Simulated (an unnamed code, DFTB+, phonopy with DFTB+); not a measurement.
## GeCl2 (P-6m2): a ladder for phonons

Wanted: phonons of GeCl2 (P-6m2) from tight binding beside DFT.

Main program and level: unnamed code; DFT PBEsol, scalar-relativistic, plane waves, PAW (first level).

Report form: the programs' logs are mostly left out.

The structure was built from a prototype and need not be the compound's stable phase.

## Step 1: Starting point

It takes space group P-6m2 (No. 187, hexagonal). The conventional cell has a = 3.508 Å, b = 3.508 Å, c = 5.683 Å, α = 90.00°, β = 90.00°, γ = 120.00°. Nearest to Ge lie 6 Cl at 2.47 Å. Cl has 3 Ge at 2.47 Å nearest. Farther neighbours and most contacts between anions are not listed.

As a file:

```cif
data_structure
_symmetry_space_group_name_H-M 'P-6m2'
_symmetry_Int_Tables_number 187
_cell_length_a 3.5083
_cell_length_b 3.5083
_cell_length_c 5.6829
_cell_angle_alpha 90.000
_cell_angle_beta 90.000
_cell_angle_gamma 120.000
_cell_volume 60.58
loop_
_atom_site_label
_atom_site_type_symbol
_atom_site_symmetry_multiplicity
_atom_site_Wyckoff_symbol
_atom_site_fract_x
_atom_site_fract_y
_atom_site_fract_z
_atom_site_occupancy
Ge1 Ge 1 a 0.00000 0.00000 0.00000 1
Cl1 Cl 2 h 0.33333 0.66667 0.25000 1
```

## Step 2: A first look

A cheap run with smearing and empty bands tells whether the crystal has a gap, which sets the smearing width and the k meshes later on.

Input file input.yaml:

```yaml
crystal:
  lattice:
    - [3.508292, 0.0, 0.0]
    - [-1.754146, 3.03827, 0.0]
    - [0.0, 0.0, 5.68292]
  atoms:
    - { symbol: Ge, position: [0.0, 0.0, 0.0] }
    - { symbol: Cl, position: [0.33333333, 0.66666667, 0.25] }
    - { symbol: Cl, position: [0.33333333, 0.66666667, 0.75] }
kpoints:
  mp_grid: { grid: [6, 6, 4] }
hamiltonian:
  xc: pbesol
scf:
  occupations: { method: gaussian, width: 0.1 }
output:
  forces: true
  stress: true
  eigenvalues: true
```

Launch:

```bash
dft run input.yaml --threads 2 --pin off --max-ram 5120MiB --backend cpu --events-out ev --progress --plain --runs-dir out
```

Elapsed: 1.3 s, on 2 threads of Intel Xeon Platinum 8259CL at 2.50GHz (Skylake/Cascade Lake), shared host; peak memory 0.38 GiB; 2.3 s of CPU time.

Numbers from this step:

- pressure: 20.02 GPa
- gap on the k-mesh: 1.532 eV
- volume per atom: 20.19 Å³

A gap of 1.5 eV opens on this mesh, so the crystal is taken as an insulator; the start stands at 20 GPa.

## Step 3: Rough relaxation

The start is far from rest, so a first relaxation with loose thresholds takes it most of the way.

input.yaml, as its differences from that of step 2:

```diff
@@ -19 +19,6 @@
   eigenvalues: true
+relax:
+  adjacent_minimum: "off"
+  f_tol: 0.05
+  max_steps: 80
+  cell: { stress_tol: 0.5 }
```

Elapsed: 16 s, on 2 threads; peak memory 0.44 GiB.

Step by step:

| step | energy less that of the first step (eV) | largest force component (eV/Å) | pressure (GPa) | volume (Å³) |
| --- | --- | --- | --- | --- |
| 1 | 0.0000 | 1.9162 | 20.02 | 60.58 |
| 2 | -0.6827 | 0.4007 | 9.32 | 65.85 |
| 3 | -0.9382 | 0.1748 | 4.22 | 71.19 |
| 4 | -1.0324 | 0.0740 | 0.87 | 76.28 |
| 5 | -1.0512 | 0.0112 | -0.04 | 79.84 |
| 6* | -1.0729 | 0.0121 | 0.44 | 79.84 |
| 7 | -1.0854 | 0.0024 | 0.17 | 82.70 |
| 8 | -1.0871 | 0.0020 | 0.09 | 83.96 |
| 9 | -1.0878 | 0.0092 | 0.05 | 85.46 |
| 10* | -1.0884 | 0.0091 | 0.06 | 85.46 |

Relaxation steps marked * repeat the geometry before them on a plane-wave basis chosen anew for their cell, so energy and pressure can jump there.

Forces are held to the 12 operations that the run works with; a distortion that breaks them can't arise in this run.

| cell as run | before | after | change |
| --- | --- | --- | --- |
| a (Å) | 3.508 | 3.703 | +5.5 % |
| b (Å) | 3.508 | 3.703 | +5.5 % |
| c (Å) | 5.683 | 7.196 | +26.6 % |
| volume (Å³/atom) | 20.19 | 28.49 | +41.1 % |

The atoms that moved most (Å, as changes of fractional coordinates times the final cell):

| atom | dx | dy | dz | length |
| --- | --- | --- | --- | --- |
| Cl3 | 0.000 | 0.000 | 0.170 | 0.170 |
| Cl2 | 0.000 | 0.000 | -0.170 | 0.170 |

Final coordinates:

```
Ge Cl
1.0
     3.70299    0.00000    0.00000
    -1.85149    3.20688    0.00000
     0.00000    0.00000    7.19625
Ge Cl
1 2
Direct
  0.00000 0.00000 0.00000
  0.33333 0.66667 0.22644
  0.33333 0.66667 0.77356
```

Worked out from the results:

| Quantity | Value |
| --- | --- |
| pressure | 0.05747 GPa |
| gap on the k-mesh | 2.609 eV |
| volume per atom | 28.49 Å³ |

## Step 4: Relaxing the cell and atoms

Harmonic phonons need atoms free of forces, and the cell at zero pressure is wanted, so the reference level first brings cell and atoms to rest.

input.yaml, the sections that differ from step 3:

```yaml
crystal:
  lattice:
    - [3.7029891884, 0.0, 0.0]
    - [-1.8514945942, 3.2068827071, 0.0]
    - [0.0, 0.0, 7.1962486166]
  atoms:
    - { symbol: Ge, position: [0.0, 0.0, 0.0] }
    - { symbol: Cl, position: [0.3333333333, 0.6666666667, 0.2264350428] }
    - { symbol: Cl, position: [0.3333333333, 0.6666666667, 0.7735649572] }
scf:
  occupations: { method: gaussian, width: 0.02 }
relax:
  adjacent_minimum: "off"
  f_tol: 0.005
  max_steps: 80
  cell: { stress_tol: 0.05 }
# kpoints, hamiltonian, output: as in step 3
```

It took 11 s on 2 threads; peak memory 0.44 GiB.

Relaxation path:

| step | energy less that of the first step (eV) | largest force component (eV/Å) | pressure (GPa) | volume (Å³) |
| --- | --- | --- | --- | --- |
| 1 | 0.0000 | 0.0091 | 0.06 | 85.46 |
| 2 | -0.0001 | 0.0115 | -0.01 | 85.58 |
| 3 | -0.0001 | 0.0097 | -0.02 | 85.83 |
| 4 | -0.0003 | 0.0001 | -0.01 | 86.97 |
| 5 | -0.0003 | 0.0002 | -0.01 | 87.26 |
| 6* | -0.0004 | 0.0002 | -0.01 | 87.26 |

Relaxation steps marked * repeat the geometry before them on a plane-wave basis chosen anew for their cell, so energy and pressure can jump there.

Forces are held to the 12 operations that the run works with; a distortion that breaks them can't arise in this run.

| conventional cell, symmetrised | before | after | change |
| --- | --- | --- | --- |
| a (Å) | 3.703 | 3.703 | +0.0 % |
| b (Å) | 3.703 | 3.703 | +0.0 % |
| c (Å) | 7.196 | 7.348 | +2.1 % |
| volume (Å³/atom) | 28.49 | 29.09 | +2.1 % |

The atoms that moved most (Å, as changes of fractional coordinates times the final cell):

| atom | dx | dy | dz | length |
| --- | --- | --- | --- | --- |
| Cl2 | 0.000 | 0.000 | -0.033 | 0.033 |
| Cl3 | 0.000 | 0.000 | 0.033 | 0.033 |

Final coordinates:

```
Ge Cl
1.0
     3.70321    0.00000    0.00000
    -1.85160    3.20707    0.00000
     0.00000    0.00000    7.34751
Ge Cl
1 2
Direct
  0.00000 0.00000 0.00000
  0.33333 0.66667 0.22201
  0.33333 0.66667 0.77799
```

Numbers from this step:

```yaml
pressure: -0.005688 GPa
gap_on_the_k_mesh: 2.637 eV
volume_per_atom: 29.09 Å³
```

## Step 5: Tight relaxation

Linear response wants forces and stress near zero, so the relaxation is tightened. Mesh or smearing change with it, which can move the cell a little.

input.yaml, the sections that differ from step 4:

```yaml
crystal:
  lattice:
    - [3.7032056404, 0.0, 0.0]
    - [-1.8516028202, 3.2070701601, 0.0]
    - [0.0, 0.0, 7.3475087566]
  atoms:
    - { symbol: Ge, position: [0.0, 0.0, 0.0] }
    - { symbol: Cl, position: [0.3333333333, 0.6666666667, 0.2220071911] }
    - { symbol: Cl, position: [0.3333333333, 0.6666666667, 0.7779928089] }
scf:
  occupations: { method: fixed }
relax:
  adjacent_minimum: "off"
  f_tol: 0.001
  max_steps: 60
  cell: { stress_tol: 0.01 }
# kpoints, hamiltonian, output: as in step 4
```

Wall time 16 s (2 threads); peak memory 0.44 GiB; 30 s of CPU time.

The steps of the relaxation:

| step | energy less that of the first step (eV) | largest force component (eV/Å) | pressure (GPa) | volume (Å³) |
| --- | --- | --- | --- | --- |
| 1 | 0.0000 | 0.0001 | -0.01 | 87.26 |
| 2 | 0.0000 | 0.0013 | 0.00 | 87.23 |
| 3 | 0.0000 | 0.0028 | 0.02 | 87.23 |
| 4 | 0.0000 | 0.0001 | 0.00 | 87.24 |
| 5 | 0.0000 | 0.0006 | 0.00 | 87.26 |
| 6 | 0.0000 | 0.0014 | 0.01 | 87.32 |
| 7 | 0.0000 | 0.0006 | 0.00 | 87.37 |
| 8 | 0.0000 | 0.0000 | 0.00 | 87.42 |
| 9* | 0.0000 | 0.0000 | 0.00 | 87.42 |

Relaxation steps marked * repeat the geometry before them on a plane-wave basis chosen anew for their cell, so energy and pressure can jump there. Relaxation step 3 was tried and not accepted.

The run keeps the 12 symmetry operations that it works with, so distortions that break them were not tested.

| conventional cell, symmetrised | before | after | change |
| --- | --- | --- | --- |
| a (Å) | 3.703 | 3.702 | -0.0 % |
| b (Å) | 3.703 | 3.702 | -0.0 % |
| c (Å) | 7.348 | 7.364 | +0.2 % |
| volume (Å³/atom) | 29.09 | 29.14 | +0.2 % |

Final coordinates:

```xyz
3
Lattice="3.7024 0.0000 0.0000 -1.8512 3.2064 0.0000 0.0000 0.0000 7.3641" Properties=species:S:1:pos:R:3 pbc="T T T"
Ge    0.0000    0.0000    0.0000
Cl    0.0000    2.1376    1.6315
Cl    0.0000    2.1376    5.7326
```

Numbers from this step:

```yaml
pressure: -3.30e-5 GPa
gap_on_the_k_mesh: 2.638 eV
volume_per_atom: 29.14 Å³
```

The pressure is down to 3.3e-5 GPa, small enough for phonons.

## Step 6: Reference phonons by linear response

Linear response needs no supercell and no finite shift, so it serves as the reference. The response to a field is asked too, for the Born charges and infrared strengths. Its interpolated bands hold the LO-TO term, so only solved modes are compared with the displaced cells.

Input file input.yaml:

```yaml
crystal:
  lattice:
    - [3.7024191432, 0.0, 0.0]
    - [-1.8512095716, 3.2063890334, 0.0]
    - [0.0, 0.0, 7.3641415332]
  atoms:
    - { symbol: Ge, position: [0.0, 0.0, 0.0] }
    - { symbol: Cl, position: [0.3333333333, 0.6666666667, 0.2215512605] }
    - { symbol: Cl, position: [0.3333333333, 0.6666666667, 0.7784487395] }
kpoints:
  mp_grid: { grid: [6, 6, 4] }
hamiltonian:
  xc: pbesol
scf:
  occupations: { method: fixed }
output:
  eigenvalues: true
phonons:
  method: dfpt
  dielectric: true
  rigid_motions: translations
  qmesh: [3, 3, 2]
  temperatures: { t_max: 1000, t_step: 50 }
  qpath:
    path:
      - [[0.0, 0.0, 0.0], [0.5, 0.0, 0.0], [0.33333333, 0.33333333, 0.0], [0.0, 0.0, 0.0], [0.0, 0.0, 0.5], [0.5, 0.0, 0.5], [0.33333333, 0.33333333, 0.5], [0.0, 0.0, 0.5]]
      - [[0.5, 0.0, 0.5], [0.5, 0.0, 0.0]]
      - [[0.33333333, 0.33333333, 0.5], [0.33333333, 0.33333333, 0.0]]
    npoints: 12
```

The job ended after 2.6 min (2 threads; peak memory 0.75 GiB; 5 min of CPU time).

Worked out from the results:

```yaml
sum_rule_residual_before_enforcement: 2.79e-4 eV/Å²
miss_of_the_charge_sum_rule: 0.001692 e
estimated_error_of_the_dielectric_tensor: 0.01220
estimated_error_of_the_born_charges: 0.01525 e
lowest_frequency_on_the_path: -116.6 cm⁻¹
share_of_modes_beyond_3i_cm_minus1_on_the_dense_interpolated_mesh: 0.1753
highest_optical_zone_centre_mode_no_lo_to_term: 266.1 cm⁻¹
lowest_optical_zone_centre_mode: 82.32 cm⁻¹
mean_high_frequency_dielectric_constant: 3.988
largest_born_charge_in_size_third_of_the_trace: 2.810 e
mean_static_dielectric_constant: 23.56
highest_mode_moved_by_the_lo_to_term: 284.6 cm⁻¹
lowest_mode_on_the_q_mesh_acoustic_ones_at_the_zone_centre_apart: -116.6 cm⁻¹
```

Frequencies (cm⁻¹) at each irreducible wavevector; negative means imaginary. Frequencies by wavevector:

| q (fractions) | star | mode 1 | mode 2 | mode 3 | mode 4 | mode 5 | mode 6 | mode 7 | mode 8 | mode 9 |
| --- | --- | --- | --- | --- | --- | --- | --- | --- | --- | --- |
| 0 0 0 | 1 | 0 | 0 | 0 | 82.32 | 82.32 | 103.3 | 103.3 | 231.7 | 266.1 |
| 0 0 -0.5 | 1 | -2.59 | -2.59 | 12.68 | 82.15 | 82.15 | 103.6 | 103.6 | 231.2 | 284.9 |
| 0 0.3333 0 | 6 | -43.62 | 12.6 | 65.7 | 77.1 | 109.6 | 119.3 | 196.9 | 198.5 | 230.8 |
| 0 0.3333 -0.5 | 6 | -44.24 | 18.95 | 67.62 | 77.03 | 109.1 | 119.4 | 195.7 | 201.8 | 226 |
| 0.3333 0.3333 0 | 2 | -116.6 | -40.35 | 58.62 | 114.8 | 127.3 | 150.7 | 172.7 | 179.6 | 220.9 |
| 0.3333 0.3333 -0.5 | 2 | -116.3 | -42.99 | 59.2 | 114.8 | 126.7 | 150.9 | 174.7 | 179.6 | 218.5 |

No LO-TO term; unit eigenvectors of the mass-weighted matrix. The modes at Γ (shares of kinetic energy by element, %):

| mode | frequency (cm⁻¹) | Ge % | Cl % |
| --- | --- | --- | --- |
| 1 | 0.0 | 51 | 49 |
| 2 | 0.0 | 51 | 49 |
| 3 | 0.0 | 51 | 49 |
| 4 | 82.3 | 49 | 51 |
| 5 | 82.3 | 49 | 51 |
| 6 | 103.3 | 0 | 100 |
| 7 | 103.3 | 0 | 100 |
| 8 | 231.7 | 0 | 100 |
| 9 | 266.1 | 49 | 51 |

Displacements in mode 4 (82.3 cm⁻¹), the largest set to 1:
```
Ge1  0.98  0.00  0.00
Cl2 -1.00  0.00  0.00
Cl3 -1.00  0.00  0.00
```

Displacements in mode 7 (103.3 cm⁻¹), the largest set to 1:
```
Ge1  0.00  0.00  0.00
Cl2  1.00 -0.18  0.00
Cl3 -1.00  0.18  0.00
```

Transverse modes. Infrared lines, with heights relative to the strongest:

| position (cm⁻¹) | label | IR intensity ((D/Å)²/amu), degenerate modes summed, relative |
| --- | --- | --- |
| 82 | E' | 100 |
| 103 | E'' | 0.0 |
| 232 | A1' | 0.0 |
| 266 | A2'' | 7.1 |

The lowest mode on the 3×3×2 mesh, acoustic ones at Γ apart, is imaginary, 117i cm⁻¹.

## Step 7: Atoms to rest in the given cell, DFTB+ GFN1-xTB

The cell is kept, and the atoms are brought to rest at this level, so that the force constants belong to its own geometry. Extended tight binding keeps a minimal basis and fitted matrix elements, to save cost against DFT; its parameters were fitted to molecules.

This step: GFN1-xTB tight binding, periodic (DFTB+ 25.1).

Input file relax.py:

```python
import os
import numpy as np
from ase.io import read, write
from ase.units import Rydberg
from ase.calculators.dftb import Dftb
from ase.constraints import FixSymmetry
from ase.optimize import BFGS

def calculator(label):
    return Dftb(label=label, directory=label, kpts={'size': (6, 6, 4), 'gamma': True}, Hamiltonian_='xTB', Hamiltonian_Method='GFN1-xTB', Hamiltonian_SCCTolerance=1e-8, Hamiltonian_MaxSCCIterations=200, Hamiltonian_Filling='Fermi { Temperature [K] = 300 }', Hamiltonian_Mixer='Broyden { MixingParameter = 0.1 }')

atoms = read('POSCAR')
atoms.set_constraint(FixSymmetry(atoms))
atoms.calc = calculator('relax')
opt = BFGS(atoms, trajectory='relax.traj')
if not opt.run(fmax=0.002, steps=60):
    raise RuntimeError('relaxation not converged')
print('cell', atoms.cell.cellpar().round(4), 'volume per atom', round(atoms.get_volume() / len(atoms), 4))
atoms.set_constraint()
if not os.environ.get('OMPI_COMM_WORLD_RANK', '0').strip('0'):
    write('POSCAR_relaxed', atoms, format='vasp', direct=True, parallel=False)
```

Input file POSCAR:

```
Ge Cl
 1.0000000000000000
     3.7024191431519027    0.0000000000000000    0.0000000000000000
    -1.8512095715759513    3.2063890334273615    0.0000000000000000
     0.0000000000000000    0.0000000000000000    7.3641415332314724
 Ge  Cl 
   1   2
Direct
  0.0000000000000000 -0.0000000000000000 -0.0000000000000000
  0.3333333333333333  0.6666666666666666  0.2215512605207726
  0.3333333333333333  0.6666666666666666  0.7784487394792274
```

Launch:

```bash
OMP_NUM_THREADS=2 python relax.py
```

The steps of the relaxation:

| step | energy less that of the first step (eV) | largest force (eV/Å) |
| --- | --- | --- |
| 1 | 0.0000 | 0.0539 |
| 2 | -0.0001 | 0.0470 |
| 3 | -0.0004 | 0.0009 |

The relaxed structure:

```xyz
3
Lattice="3.7024 0.0000 0.0000 -1.8512 3.2064 0.0000 0.0000 0.0000 7.3641" Properties=species:S:1:pos:R:3 pbc="T T T"
Ge    0.0000    0.0000    0.0000
Cl    0.0000    2.1376    1.6375
Cl    0.0000    2.1376    5.7266
```

The free energy falls by 0.1 meV an atom, and the optimiser's largest gradient ends at 9.3e-4 eV/Å.

## Step 8: Forces on displaced supercells, DFTB+ GFN1-xTB

Moving one atom of a 3×3×2 supercell by 0.02 Å and reading all forces gives a row of force constants; symmetry keeps the number of cells small.

Input file forces.py:

```python
import os
import numpy as np
from ase.io import read, write
from ase.units import Rydberg
from ase.calculators.dftb import Dftb
from glob import glob

def calculator(label):
    return Dftb(label=label, directory=label, kpts={'size': (2, 2, 2), 'gamma': True}, Hamiltonian_='xTB', Hamiltonian_Method='GFN1-xTB', Hamiltonian_SCCTolerance=1e-8, Hamiltonian_MaxSCCIterations=200, Hamiltonian_Filling='Fermi { Temperature [K] = 300 }', Hamiltonian_Mixer='Broyden { MixingParameter = 0.1 }')

forces = []
for name in sorted(glob('POSCAR-*')):
    atoms = read(name, format='vasp')
    atoms.calc = calculator(name.replace('POSCAR', 'disp'))
    forces.append(atoms.get_forces())
    print(name, 'energy', round(atoms.get_potential_energy(), 6), 'eV  largest force', round(float(abs(forces[-1]).max()), 5), 'eV/A', flush=True)
np.save('forces.npy', np.array(forces))
```

Input file POSCAR:

```
Ge Cl
 1.0000000000000000
     3.7024191022766537    0.0000000000000000    0.0000000000000000
    -1.8512095761383276    3.2063889835946018    0.0000000000000000
     0.0000000000000000    0.0000000000000000    7.3641414999999979
 Ge  Cl 
   1   2
Direct
  0.0000000000000000  0.0000000000000000  0.0000000000000000
  0.3333333333333333  0.6666666666666666  0.2223680000000000
  0.3333333333333333  0.6666666666666666  0.7776320000000000
```

Input file displace.py:

```python
import phonopy
from phonopy.interface.calculator import read_crystal_structure, write_supercells_with_displacements
cell, info = read_crystal_structure('POSCAR', interface_mode='vasp')
ph = phonopy.Phonopy(cell, supercell_matrix=[3, 3, 2], primitive_matrix='P')
ph.generate_displacements(distance=0.02)
write_supercells_with_displacements('vasp', ph.supercell, ph.supercells_with_displacements)
ph.save('phonopy_disp.yaml')
print(len(ph.supercells_with_displacements), 'displaced supercells of', len(ph.supercell), 'atoms')
```

Launch:

```bash
python displace.py
OMP_NUM_THREADS=2 python forces.py
```

The largest force components lie between 0.052 and 0.071 eV/Å.

(Continued in part 2 of 3.)

[Host names and launcher messages were left out of these logs when they were recorded.]

[Logs are printed without paths, hosts, clocks, repeated set-up lines and the standing remarks that a program may print on its own settings, such as how far it seeks lower states.]

[Hosts, paths, dates, database ids (printed as entryN), source tags and the programs' standing remarks are cut or masked in the printed files.]
